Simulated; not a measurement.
# Scatterers in a linear Al chain, part 5 of 5

Aim: how strongly do single defects scatter electrons in this chain?

DFT PBE, plane waves, PAW; relaxation of a chain's period (the session's first sound run).

So far, conductance of the junction (G₀): step 5 (transmission, 16 atoms, spin collinear, defect OH placed at the side, top site) 0.00261; step 7 (transmission between the leads, 14 atoms, spin none, defect one atom moved …) 1.81.

### Step 9. A varied input

This step: DFT PBE, plane waves, PAW; transmission of a junction in a chain; changed: output.transmission.e_range = [-5, 2], output.transmission.de = 0.02, output.transmission.temperature = 200.0.

System of this step: linear Al chain, OH placed at the side, top site. The cell holds 16 atoms: 14 Al, 1 O and 1 H. Cell: a = 7.500 Å, b = 7.500 Å, c = 33.813 Å, α = 90.0°, β = 90.0°, γ = 90.0°. Regions: held atoms, 7 atoms (7 Al); free atoms, 9 atoms (7 Al, 1 O and 1 H). Vacuum lies along a. The structure's axis is c.

The atoms of the transmission run (OH placed at the side, top site) are kept and the input is varied, to see whether the result depends on it. The ELF is not written this time.

input.yaml

```yaml
crystal:
  lattice:
    - [7.5, 0.0, 0.0]
    - [0.0, 7.5, 0.0]
    - [0.0, 0.0, 33.8126999044]
  atoms:
    - { symbol: Al, position: [0.5, 0.5, 0.0] }
    - { symbol: Al, position: [0.5, 0.5, 0.071428571] }
    - { symbol: Al, position: [0.5, 0.5, 0.142857143] }
    - { symbol: Al, position: [0.5, 0.5, 0.214285714] }
    - { symbol: Al, position: [0.5, 0.4049117174, 0.2845916764], spin: 0.32 }
    - { symbol: Al, position: [0.5, 0.5277683283, 0.3540228078], spin: -0.39 }
    - { symbol: Al, position: [0.5, 0.475506785, 0.427057614], spin: -0.48 }
    - { symbol: Al, position: [0.5, 0.584689085, 0.501400307] }
    - { symbol: Al, position: [0.5, 0.4507648792, 0.5746752749], spin: 0.27 }
    - { symbol: Al, position: [0.5, 0.5749705446, 0.6439289804], spin: 0.25 }
    - { symbol: Al, position: [0.5, 0.4328657304, 0.7117869706], spin: -0.1 }
    - { symbol: Al, position: [0.5, 0.5, 0.785714286] }
    - { symbol: Al, position: [0.5, 0.5, 0.857142857] }
    - { symbol: Al, position: [0.5, 0.5, 0.928571429] }
    - { symbol: O, position: [0.5, 0.8164803772, 0.5011156454] }
    - { symbol: H, position: [0.5, 0.8812253021, 0.5258546328] }
magnetization:
  spin_polarized: true
kpoints:
  mp_grid: { grid: [1, 1, 4] }
scf:
  occupations: { method: fermi_dirac, width: 0.05 }
hamiltonian:
  xc: pbe
output:
  transmission:
    e_range: [-5, 2]
    de: 0.02
    kmesh: [1, 1]
    reduced_basis: true
    leads: [[13, 0]]
    temperature: 200.0
  dos: { projected: true, e_range: [-4, 3] }
  write_potential: true
  write_density: true
  volumetric_format: npy
```

Command:

```console
dft run input.yaml --threads 4 --pin off --max-ram 8192MiB --backend cpu --events-out ev --progress --plain --runs-dir out
```

Numbers of over 12 decimals in the logs are rounded to 6 here.

The program printed:

```text
[...]
Crystal: 16 atoms, lattice volume = 1901.964 Å³
Basis set: ecut = 420 eV, 37217 PW (Γ)
Bands: 42, of which v1, the nominal top of the filled ones, is band 25 counted from 1 (24 counted from 0)
Symmetry: 2 space group operations
[...]
k-points: 3 of 4 (time reversal used)
[...]
Starting moments: Σ|m| = 1.81 μB on 6 of 16 sites
[...]
SCF iter   1: F=—  HF=-8087.602895 eV  |F-HF|=—  |Δ(HF+E_count)|=         —  Δρ=1.22e-2 (↑1.21e-2 ↓1.22e-2)  dr2=1.83e1  dr2_m=1.14e-2  M=-0.153 μB ∫|m|=1.448 μB  β_m=0.30  ethr=3.10e-3  ⟨swp⟩=11.2  Hψ=1526  notcnv=0
[...]
SCF iter  31: F=-8083.254930 eV  HF=-8083.254930 eV  |F-HF|=1.23e-9  |Δ(HF+E_count)|=   6.60e-8  Δρ=2.16e-7 (↑2.05e-7 ↓2.16e-7)  dr2=3.15e-9  dr2_m=6.67e-10  M=-0.976 μB ∫|m|=6.982 μB  ethr=4.08e-11  ⟨swp⟩=5.3  Hψ=712  notcnv=0
SCF 1 converged in 31 iterations: F = -8083.254930 eV  dr2 = 3.15e-9
[...]
transmission: 84 of 504 steps passed
transmission: 126 of 504 steps passed
[...]
transmission: 504 of 504 steps passed
[...]
SCF converged after 31 iterations
Magnetization: -0.9756 μB (24.0122 up, 24.9878 down)
Absolute magnetization: 7.0027 μB (∫|ρ↑−ρ↓|, with the PAW one-centre terms)
[...]
Per-site moments (μB) at R_I (Å): [(0.091764, 0.996267), (-0.109483, 0.996267), (-0.094498, 0.996267), (0.101898, 0.996267), (0.107493, 1.023785), (-0.130897, 1.031422), (-0.159353, 1.031422), (-0.00293859, 0.717115), (0.089474, 1.039559), (0.083347, 1.039559), (-0.033801, 1.043589), (-0.144884, 0.996267), (-0.091291, 0.996267), (0.112956, 0.996267), (-0.000864968, 0.398978), (-0.000664403, 0.398978)]
Free energy (F): -8083.254930 eV
[...]
Internal energy: -8083.233661 eV  (E = F + TS)
E sigma→0 (E₀):  -8083.244296 eV
Entropy (-TS):   -0.021269 eV (-1.329 meV/atom)
Fermi energy:    -2.343448 eV
[...]
--- Band table (eV; the first three rows and the last of 6) ---
  k-point 0 ↑: bands = [... 21 lower, -2.6844, -2.6475, -2.6098, -2.1009, -2.0610, -2.0159, -1.9638, -1.6667, ... 13 higher]
  k-point 1 ↑: bands = [... 21 lower, -2.6763, -2.6543, -2.6027, -2.1316, -2.0903, -1.9737, -1.9047, -1.7013, ... 13 higher]
  k-point 2 ↑: bands = [... 21 lower, -2.6693, -2.6598, -2.5969, -2.1520, -2.1090, -1.9369, -1.8212, -1.7498, ... 13 higher]
  k-point 2 ↓: bands = [... 21 lower, -2.7018, -2.6996, -2.6191, -2.5468, -2.1346, -2.0549, -1.8920, -1.8405, ... 13 higher]
--- Transmission ---
  basis      : 497 plane waves across, 42 finite elements along
  points     : 1, standing for a mesh of 1 x 1
[...]
filled         : 116.5 meV under the level at which it is neutral
    channels       : 2.000000e0 up, 1.000000e0 down
[...]
junction   : crystal 0 to crystal 0, 0.51 to 31.91 Å
    transmission   : 3.191008e-3 up, 9.644580e-5 down
[...]
conductance    : 2.7102e11 S/m² at 200 K (2.7108e11 on every other energy)
[...]
resistance     : 3.6839e0 Ω µm² beyond half of each lead's own
```

Wall time 2.3 min (4 threads of Arm Neoverse V1, shared host); peak memory 2.2 GiB; 8.6 min of CPU time.

Numbers from this step:

| Item | Value |
| --- | --- |
| energy at zero smearing | -8083.2443 eV |
| transmission at the energy nearest the Fermi level, spin up | 0.003191 |
| transmission at the energy nearest the Fermi level, spin down | 9.64e-5 |
| step of the lead's Hamiltonian | 457.3 meV |
| conductance of the junction | 0.001968 G₀ |

Transmission against energy, zero at the Fermi level:

```
energy (eV)  spin up  spin down
    -5.0000    0.581      0.512
    -4.7800    0.760      0.647
    -4.7600    0.759      0.648
    -4.5000    0.459      0.417
    -4.2600   0.0842     0.0911
    -4.0000   0.0263     0.0218
    -3.7600    0.262      0.270
    -3.5000    0.641      0.524
    -3.2600    0.866      0.736
    -3.0000    0.917      0.913
    -2.7600    0.873      0.921
    -2.5000    0.787      0.771
    -2.2600    0.738      0.643
    -2.0000    0.742      0.710
    -1.7600    0.783      0.944
    -1.7200    0.794      0.953
    -1.5000    0.894      0.663
    -1.2600        0      0.380
    -1.0000        0          0
    -0.7600        0          0
    -0.5000  0.00340          0
    -0.3000    0.407          0
    -0.2600   0.0107          0
     0.0000  0.00319     9.6e-5
     0.2400    0.205      0.243
     0.3800     1.26      0.706
     0.5000     1.04      0.872
     0.7400    0.610       1.09
     1.0000     1.19       1.07
     1.2400     1.10       1.61
     1.5000     1.66       1.66
     1.7400     1.86       2.05
     1.8400     1.84       2.12
     2.0000     1.85       1.96
```

Open channels of the lead against energy, zero at the Fermi level:

```
energy (eV)  spin up  spin down
    -5.0000        1          1
    -4.7600        1          1
    -4.5000        1          1
    -4.2600        1          1
    -4.0000        1          1
    -3.7600        1          1
    -3.5000        1          1
    -3.2600        1          1
    -3.0000        1          1
    -2.7600        1          1
    -2.5000        1          1
    -2.2600        1          1
    -2.0000        1          1
    -1.7600        1          1
    -1.5000        1          1
    -1.2600        0          1
    -1.0000        0          0
    -0.7600        0          0
    -0.5000        2          0
    -0.2600        2          0
     0.0000        2          1
     0.2400        2          2
     0.5000        3          2
     0.7400        3          2
     1.0000        3          2
     1.2400        3          3
     1.5000        3          3
     1.7400        3          3
     2.0000        3          3
```

It took 2.3 min against 79 s for the run it varies, and the conductance is 0.00197 G₀ against 0.00261 G₀.

The total moment, absolute moment, transmission at the energy nearest the Fermi level, spin up and channels at the energy nearest the Fermi level, spin up stay within 0.2 % plus 0.001 of the run it varies.

### Step 10. Outcome

| Quantity | Value |
| --- | --- |
| conductance of the perfect wire | 2.00 G₀ |
| conductance, OH placed at the side, top site | 0.00261 G₀ (one error term of 1511 %, so a rough value at best) |
| thermopower, OH placed at the side, top site | -159 μV/K (rough, as the conductance is) |
| spin polarisation of T at the Fermi level, OH placed at the side, top site | 92.8 % |
| conductance, one atom moved sideways, not relaxed | 1.81 G₀ |
| thermopower, one atom moved sideways, not relaxed | 0.150 μV/K |

What this shows: Summed over the computed window, 43 % of the lead's open channels pass the defect; the conductance at 300 K is 0.00261 G₀. With OH placed at the side, top site, 0 % of the conductance of that run's own lead (1.40 G₀) is left, but 0 % of the perfect wire's own run (2.00 G₀): the two leads differ, so the share is not well defined. A plain interpolation of the computed T(E) gives 0.00270 G₀ for that run; the program's 0.00261 G₀ comes from its own average, which also places band edges between the computed energies. With one atom moved sideways, not relaxed, 90 % of the conductance of that run's own lead (2.00 G₀) is left, so it scatters little at the Fermi level. Transport is coherent and elastic here: the atoms are frozen, so scattering by vibrations plays no part. In 1 junction run the lead taken from the cell conducts 1.40 G₀ against 2.00 G₀ for the perfect chain's own run, a sign of another magnetic state or a shifted level there. With OH placed at the side, top site several atoms of the wire itself moved far in the relaxation, so the changed stretch between the held leads may scatter as well as the defect. Adsorbates are named by the site where they were placed; the distances after each relaxation show where they ended. The free region is short: held atoms still bear up to 0.6 eV/Å after a relaxation. No search over magnetic orders was made; another may lie lower. In 2 runs the program finds the step of the lead's Hamiltonian too large, so longer leads may change the transmission. One term of the program's error estimate for a conductance, of a junction or of the perfect wire, exceeds 1000 % in this session. The program marked the mesh across the current as unconverged (a run): one point across may be too few, as where atoms come near their images or a face has no vacuum. The lead's cell of one atom keeps the chain straight and evenly spaced; a zigzag or dimerised form may lie lower.

[Logs are printed without paths, hosts, clocks, repeated set-up lines and the standing remarks that a program may print on its own settings, such as how far it seeks lower states.]

[Hosts, paths, dates, database ids (printed as entryN), source tags and the programs' standing remarks are cut or masked in the printed files.]
